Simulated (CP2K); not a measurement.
# Core excitations of urea

Aim: the absorption lines of gas-phase urea (O K and C K edges), atom by atom, and how they depend on functional, basis and the core-level correction.

Method: linear-response TDDFT with core-valence separation, all-electron GAPW, in CP2K 2026.2.

## Step 1: Set-up

Bond lengths: N1–C2 1.350 Å, C2–N3 1.350 Å, C2–O4 1.219 Å, N1–H5 1.010 Å, N1–H6 1.013 Å, N3–H7 1.013 Å, N3–H8 1.010 Å. Angles: N1–C2–N3 112.9°, N1–C2–O4 123.5°, N3–C2–O4 123.5°, C2–N1–H5 115.4°, C2–N1–H6 112.8°, H5–N1–H6 114.2°, C2–N3–H7 112.8°, C2–N3–H8 115.4°, H7–N3–H8 114.2°.

## Step 2: Geometry

The start structure is a rough guess, built from the bonding pattern.

run.inp

```
&GLOBAL
  PROJECT mol
  RUN_TYPE GEO_OPT
  PRINT_LEVEL LOW
  PREFERRED_DIAG_LIBRARY SCALAPACK
&END GLOBAL
&MOTION
  &GEO_OPT
    OPTIMIZER BFGS
    MAX_ITER 60
    MAX_FORCE 6.0E-4
    MAX_DR 6.0E-3
    RMS_DR 3.0E-3
  &END GEO_OPT
&END MOTION
&FORCE_EVAL
  &DFT
    BASIS_SET_FILE_NAME BASIS_MOLOPT_UZH
    POTENTIAL_FILE_NAME POTENTIAL_UZH
    CHARGE 0
    &MGRID
      CUTOFF 320
      REL_CUTOFF 40
    &END MGRID
    &SCF
      EPS_SCF 1.0E-6
      MAX_SCF 60
    &END SCF
    &XC
      &XC_FUNCTIONAL PBE
      &END XC_FUNCTIONAL
    &END XC
  &END DFT
  &SUBSYS
    &CELL
      ABC 11 11 11
      PERIODIC XYZ
    &END CELL
    &TOPOLOGY
      &CENTER_COORDINATES
      &END CENTER_COORDINATES
    &END TOPOLOGY
    &COORD
      N     0.914800   -0.219400    0.673000
      C     0.103400    0.426200   -0.191600
      N    -1.030200   -0.256700   -0.459000
      O     0.366500    1.511700   -0.679600
      H     0.956300   -1.222400    0.561800
      H     1.819900    0.225200    0.767500
      H    -1.696300    0.284600   -0.996700
      H    -1.434400   -0.749300    0.324600
    &END COORD
    &KIND N
      BASIS_SET TZV2P-MOLOPT-PBE-GTH-q5
      POTENTIAL GTH-PBE-q5
    &END KIND
    &KIND C
      BASIS_SET TZV2P-MOLOPT-PBE-GTH-q4
      POTENTIAL GTH-PBE-q4
    &END KIND
    &KIND O
      BASIS_SET TZV2P-MOLOPT-PBE-GTH-q6
      POTENTIAL GTH-PBE-q6
    &END KIND
    &KIND H
      BASIS_SET TZV2P-MOLOPT-PBE-GTH-q1
      POTENTIAL GTH-PBE-q1
    &END KIND
  &END SUBSYS
&END FORCE_EVAL
```

Run with:

```bash
> OMP_NUM_THREADS=2 cp2k.psmp -i run.inp -o run.out
```

Numbers of over 12 decimals in the logs are rounded to 6 here.

The log of the run:

```text
 [... set-up and first SCF ...]
    14 DIIS/Diag.  0.21E-05    0.5     0.00000085       -44.0144300109 -6.47E-12
  *** SCF run converged in    14 steps ***
  Electronic density on regular grids:        -23.9999999761        0.0000000239
  Core density on regular grids:               23.9999999988       -0.0000000012
  Total charge density on r-space grids:        0.0000000227
  Total charge density g-space grids:           0.0000000227
  Overlap energy of the core charge distribution:               8.81928e-07
[...]
Total charge density on r-space grids:        0.0000000894
  Total charge density g-space grids:           0.0000000894
  Overlap energy of the core charge distribution:               6.51083e-07
  Self energy of the core charge distribution:               -110.193619
  Core Hamiltonian energy:                                     32.787266
  Hartree energy:                                              45.161110
  Exchange-correlation energy:                                -11.774579
  Total energy:                                               -44.019822
 ENERGY| Total FORCE_EVAL ( QS ) energy [hartree]            -44.019822
```

The job ended after 2 min (2 threads of Arm Neoverse V1, shared host; peak memory 0.75 GiB).

The optimisation converged. Bond lengths (Å): N1–C2 1.393, C2–N3 1.392, C2–O4 1.232, N–H 1.015.

## Step 3: O K edge, PBEh(45%), aug-cc-pVDZ

One atom of each bonding pattern is excited: O4 (bonded to C).

run.inp

```
&GLOBAL
  PROJECT mol
  RUN_TYPE ENERGY
  PRINT_LEVEL LOW
  PREFERRED_DIAG_LIBRARY SCALAPACK
&END GLOBAL
&FORCE_EVAL
  &DFT
    BASIS_SET_FILE_NAME EMSL_BASIS_SETS
    POTENTIAL_FILE_NAME POTENTIAL
    AUTO_BASIS RI_XAS MEDIUM
    CHARGE 0
    &MGRID
      CUTOFF 300
      REL_CUTOFF 50
      NGRIDS 5
    &END MGRID
    &QS
      METHOD GAPW
    &END QS
    &POISSON
      PERIODIC NONE
      PSOLVER WAVELET
    &END POISSON
    &SCF
      SCF_GUESS ATOMIC
      EPS_SCF 1.0E-07
      MAX_SCF 60
    &END SCF
    &XC
      &XC_FUNCTIONAL
        &HYB_GGA_XC_PBEH
          _BETA 0.45
        &END HYB_GGA_XC_PBEH
      &END XC_FUNCTIONAL
      &HF
        FRACTION 0.45
        &MEMORY
          MAX_MEMORY 3000
        &END MEMORY
      &END HF
    &END XC
    &XAS_TDP
      &DONOR_STATES
        DEFINE_EXCITED BY_INDEX
        ATOM_LIST 4
        STATE_TYPES 1s
        N_SEARCH 4
        LOCALIZE
      &END DONOR_STATES
      TAMM_DANCOFF T
      N_EXCITED 30
      GRID O 150 200
      &KERNEL
        RI_REGION 3
        &XC_FUNCTIONAL
          &HYB_GGA_XC_PBEH
            _BETA 0.45
          &END HYB_GGA_XC_PBEH
        &END XC_FUNCTIONAL
        &EXACT_EXCHANGE
          FRACTION 0.45
        &END EXACT_EXCHANGE
      &END KERNEL
    &END XAS_TDP
    &LOCALIZE
    &END LOCALIZE
  &END DFT
  &SUBSYS
    &CELL
      ABC 12 12 12
      PERIODIC NONE
    &END CELL
    &TOPOLOGY
      &CENTER_COORDINATES
      &END CENTER_COORDINATES
    &END TOPOLOGY
    &COORD
      N     0.960771   -0.175346    0.691949
      C     0.094750    0.455763   -0.197687
      N    -1.053646   -0.271354   -0.496850
      O     0.322920    1.565492   -0.681050
      H     0.968995   -1.190276    0.719904
      H     1.878069    0.257325    0.728868
      H    -1.765462    0.283788   -0.960289
      H    -1.406397   -0.925392    0.195154
    &END COORD
    &KIND N
      BASIS_SET aug-cc-pVDZ
      POTENTIAL ALL
    &END KIND
    &KIND C
      BASIS_SET aug-cc-pVDZ
      POTENTIAL ALL
    &END KIND
    &KIND O
      BASIS_SET aug-cc-pVDZ
      POTENTIAL ALL
    &END KIND
    &KIND H
      BASIS_SET aug-cc-pVDZ
      POTENTIAL ALL
    &END KIND
  &END SUBSYS
&END FORCE_EVAL
```

The log of the run:

```text
[banner, memory and clock lines left out]
 [... set-up lines ...]
 [... banner ...]
 TOTAL NUMBERS AND MAXIMUM NUMBERS
  Total number of            - Atomic kinds:                                   4
                             - Atoms:                                          8
                             - Shell sets:                                    52
                             - Shells:                                        56
                             - Primitive Cartesian functions:                 96
                             - Cartesian basis functions:                    136
                             - Spherical basis functions:                    128
  Maximum angular momentum of the orbital basis functions:                     2
 SCF PARAMETERS         Density guess:                                    ATOMIC
                        max_scf:                                              60
                        max_scf_history:                                       0
                        max_diis:                                              4
                        eps_scf:                                        1.00E-07
                        eps_scf_history:                                0.00E+00
                        eps_diis:                                       1.00E-01
                        eps_eigval:                                     1.00E-05
                        level_shift [a.u.]:                             0.000000
                        Mixing method:                           DIRECT_P_MIXING
                        No outer SCF
 Extrapolation method: initial_guess
 Number of electrons:                                                         32
 Number of occupied orbitals:                                                 16
 Number of molecular orbitals:                                                16
 Number of orbital functions:                                                128
 Number of independent orbital functions:                                    128
 SCF WAVEFUNCTION OPTIMIZATION
  Step     Update method      Time    Convergence         Total energy    Change
     1 P_Mix/Diag. 0.40E+00    7.0     0.38727378      -225.9686398796 -2.26E+02
     2 P_Mix/Diag. 0.40E+00    1.5     0.23088666      -225.4768312305  4.92E-01
     3 P_Mix/Diag. 0.40E+00    1.5     0.13877447      -225.2622215525  2.15E-01
     4 P_Mix/Diag. 0.40E+00    1.5     0.08849581      -225.1657850119  9.64E-02
     5 DIIS/Diag.  0.67E-02    1.5     0.07262717      -225.1200129017  4.58E-02
     6 DIIS/Diag.  0.18E-02    1.5     0.00223867      -225.0693236882  5.07E-02
     7 DIIS/Diag.  0.10E-02    1.5     0.00069356      -225.0693383863 -1.47E-05
     8 DIIS/Diag.  0.12E-02    1.5     0.00079834      -225.0693375680  8.18E-07
     9 DIIS/Diag.  0.32E-03    1.5     0.00013495      -225.0693406888 -3.12E-06
    10 DIIS/Diag.  0.11E-03    1.5     0.00006010      -225.0693407746 -8.57E-08
    11 DIIS/Diag.  0.66E-04    1.5     0.00001916      -225.0693407816 -7.01E-09
    12 DIIS/Diag.  0.11E-04    1.5     0.00000580      -225.0693407827 -1.18E-09
    13 DIIS/Diag.  0.53E-05    1.5     0.00000230      -225.0693407829 -1.89E-10
    14 DIIS/Diag.  0.29E-05    1.5     0.00000107      -225.0693407829 -1.41E-11
    15 DIIS/Diag.  0.11E-05    1.5     0.00000047      -225.0693407830 -1.01E-11
    16 DIIS/Diag.  0.75E-06    1.5     0.00000031      -225.0693407830 -8.24E-13
    17 DIIS/Diag.  0.39E-06    1.5     0.00000011      -225.0693407830  2.84E-14
    18 DIIS/Diag.  0.60E-07    1.5     0.00000004      -225.0693407830 -5.97E-13
  *** SCF run converged in    18 steps ***
  Electronic density on regular grids:        -24.5186365177        7.4813634823
  Core density on regular grids:               32.0000000000       -0.0000000000
  Hard and soft densities (Lebedev):         -142.3426302790     -134.8612665279
  Total Rho_soft + Rho1_hard - Rho1_soft      -32.0000002688
  Total charge density (r-space):              -0.0000002688
  Total Rho_soft + Rho0_soft (g-space):        -0.0000003214
  Overlap energy of the core charge distribution:               2.00691e-06
  Self energy of the core charge distribution:               -203.263916
  Core Hamiltonian energy:                                    -26.549660
  Hartree energy:                                              67.966179
  Exchange-correlation energy:                                 -7.141752
  Hartree-Fock Exchange energy:                               -12.619012
  GAPW| Exc from hard and soft atomic rho1:                    -9.332982
  GAPW| local Eh = 1 center integrals:                        -34.128200
  Total energy:                                              -225.069341
  !===========================================================================!
  !                              XAS TDP                                      !
  !    Starting TDDFPT driven X-rays absorption spectroscopy calculations     !
  !===========================================================================!
  # Create and initialize the XAS_TDP environment
 LOCALIZE| The spread relative to a set of orbitals is computed
 LOCALIZE| Orbitals to be localized: Those with index between          1 and        4
 LOCALIZE| Spread defined by the Berry phase operator
 LOCALIZE| Optimal unitary transformation generated by Jacobi algorithm
  XAS_TDP| Reference calculation: Restricted Closed-Shell Kohn-Sham
  XAS_TDP| Tamm-Dancoff Approximation (TDA): On
  XAS_TDP| Transition Dipole Representation: VELOCITY
  XAS_TDP| EPS_PGF_XAS: 1.0E-05 (= EPS_PGF_ORB)
  XAS_TDP| EPS_FILTER: 1.0E-10
  XAS_TDP| Radial Grid(s) Info: Kind,  na,  nr
                                   O, 150, 200
  XAS_TDP| RI Region's Radius:  3.00 Ang
  XAS_TDP| XC Kernel Functional(s) used for the kernel:
 [... set-up lines ...]
  XAS_TDP| Exact Exchange Kernel: Yes
  EXACT_EXCHANGE| Scale: 0.450
  EXACT_EXCHANGE| Potential : Coulomb
  EXACT_EXCHANGE| EPS_SCREENING: 1.0E-08
  XAS_TDP| Overlap matrix occupation:  1.00
  # Localizing core orbitals for better identification
    Spread Functional     sum_in -w_i ln(|z_in|^2)    sum_in w_i(1-|z_in|^2)
                          sum_in w_i(1-|z_in|^2)/n
    Initial Spread (Berry) :                 0.3286560717        0.3282895998
                                             0.0820723999
    Localization by iterative Jacobi rotation
    Localization  for spin   1 converged in      2 iterations
    Spread Functional     sum_in -w_i ln(|z_in|^2)    sum_in w_i(1-|z_in|^2)
                          sum_in w_i(1-|z_in|^2)/n
    Total Spread (Berry) :                   0.2936328838        0.2933440756
                                             0.0733360189
  # Diagonalize localized MOs wrt the KS matrix in the subspace of each excited
    atom for better donor state identification.
  # Assign the relevant subset of the    4  lowest energy MOs to excited atoms
                    Associated    Associated        Distance to   MO spread (Ang^2)
  Spin  MO index    atom index     atom kind    MO center (Ang)   -w_i ln(|z_ij|^2)
     1         1             4             O          1.299E-04           1.498E-02
  # Integrating the xc kernel on the atomic grids ...
      Excited atom, natoms in RI_REGION:
                 4                    6
  # Computing the RI 3-center Coulomb integrals ...
  # Computing the RI 3-center Exchange integrals for batch    1(/   1) of 1 atoms of kind: O
  # Start of calculations for donor state of type 1s for atom   4 of kind O
    The following localized MO(s) have been associated with the donor state(s)
    based on the overlap with the components of a minimal STO basis:
                                             Spin   MO index     overlap(sum)
                                                1          1          0.99659
    The next best overlap for spin 1 is 0.00000 for MO with index    1
    Mulliken population analysis retricted to the associated MO(s) yields:
                                                  Spin  MO index     charge
                                                     1         1      0.997
    Calculations done:
    First singlet XAS excitation energy (eV):                528.042109
  !===========================================================================!
  !     End of TDDFPT driven X-rays absorption spectroscopy calculations      !
  !===========================================================================!
 ENERGY| Total FORCE_EVAL ( QS ) energy [hartree]           -225.069341
```

Wall time 37 s (2 threads); peak memory 1.2 GiB.

128 basis functions. The leading line of an atom is its first one with 35 % of the strongest within 2.5 eV of its lowest line over the strength cut. The first lines with a strength over 0.0015, states within 0.01 eV together:

```
            atom  energy (eV)  states  strength, one atom
O4 (bonded to C)       528.04       1              0.0345
                       530.91       1              0.0033
                       531.23       1              0.0017
                       532.74       1              0.0021
                       533.20       1              0.0055
                       533.99       1              0.0085
                       535.59       1              0.0098
```

On this uncorrected scale the thresholds (GW2X ionisation energy less its shift, from the run below) lie at O4 532.0 eV; lines above them are discretised continuum.

Broadened with Gaussians of full width 0.5 eV, alike atoms added (oscillator strength per eV; rows of zeros left out):

```csv
E (eV),sum
527.50,0.003
527.75,0.025
528.00,0.063
528.25,0.040
528.50,0.006
530.50,0.001
530.75,0.005
531.00,0.007
531.25,0.005
531.50,0.003
531.75,0.003
532.00,0.003
532.25,0.002
532.50,0.003
532.75,0.005
533.00,0.008
533.25,0.011
533.50,0.006
533.75,0.012
534.00,0.019
534.25,0.010
534.50,0.002
534.75,0.001
535.00,0.001
535.25,0.006
535.50,0.021
535.75,0.026
536.00,0.019
536.25,0.012
536.50,0.008
536.75,0.012
537.00,0.012
537.25,0.004
537.50,0.001
537.75,0.001
538.00,0.008
538.25,0.023
538.50,0.019
538.75,0.005
539.00,0.008
539.25,0.023
539.50,0.018
539.75,0.003
540.25,0.003
540.50,0.009
```

## Step 4: GW2X correction, O K edge

Changed: GW2X switched on. The orbitals of the earlier run with this functional and basis are copied in, so most of the SCF is skipped.

run.inp, as its differences from that of step 3:

```diff
@@ -25,3 +25,3 @@
     &SCF
-      SCF_GUESS ATOMIC
+      SCF_GUESS RESTART
       EPS_SCF 1.0E-07
@@ -64,2 +64,4 @@
       &END KERNEL
+      &GW2X
+      &END GW2X
     &END XAS_TDP
```

The log of the run:

```text
 [... SCF ...]
 Total energy:                                              -225.069341
 [...]
  # Start of calculations for donor state of type 1s for atom   4 of kind O
    The following localized MO(s) have been associated with the donor state(s)
    based on the overlap with the components of a minimal STO basis:
                                             Spin   MO index     overlap(sum)
                                                1          1          0.99659
    The next best overlap for spin 1 is 0.00000 for MO with index    1
    Mulliken population analysis retricted to the associated MO(s) yields:
                                                  Spin  MO index     charge
                                                     1         1      0.997
    - GW2X correction for donor MO with spin  1 and MO index    1:
                             iteration                convergence (eV)
                                     1                       16.494692
                                     2                        5.032350
                                     3                        0.154303
                                     4                        0.000116
      Final GW2X shift for this donor MO (eV):   4.837470
    Calculations done:
    First singlet XAS excitation energy (eV):                532.879580
    Ionization potentials for XPS (GW2X):                    536.825172
  !===========================================================================!
  !     End of TDDFPT driven X-rays absorption spectroscopy calculations      !
  !===========================================================================!
 ENERGY| Total FORCE_EVAL ( QS ) energy [hartree]           -224.017844
```

The job ended after 12 s (2 threads; peak memory 1.2 GiB; 20 s of CPU time).

The closing ENERGY line (-224.018 Ha) differs from the SCF total energy (-225.069 Ha); it is printed after the GW2X step and isn't used here.

Against PBEh(45%) in aug-cc-pVDZ, the leading line moves by +4.84 eV, to 532.88 eV.

```csv
atom,GW2X shift (eV),core ionisation energy (eV),leading line (eV),term value (eV)
O4,4.84,536.83,532.88,3.95
```

(Part 1 of 3 ends here.)

[Banner, clock and machine lines of the logs are left out without a mark of their own.]

[Logs are printed without paths, hosts, clocks, repeated set-up lines and the standing remarks that a program may print on its own settings, such as how far it seeks lower states.]

[Hosts, paths, dates, database ids (printed as entryN), source tags and the programs' standing remarks are cut or masked in the printed files.]
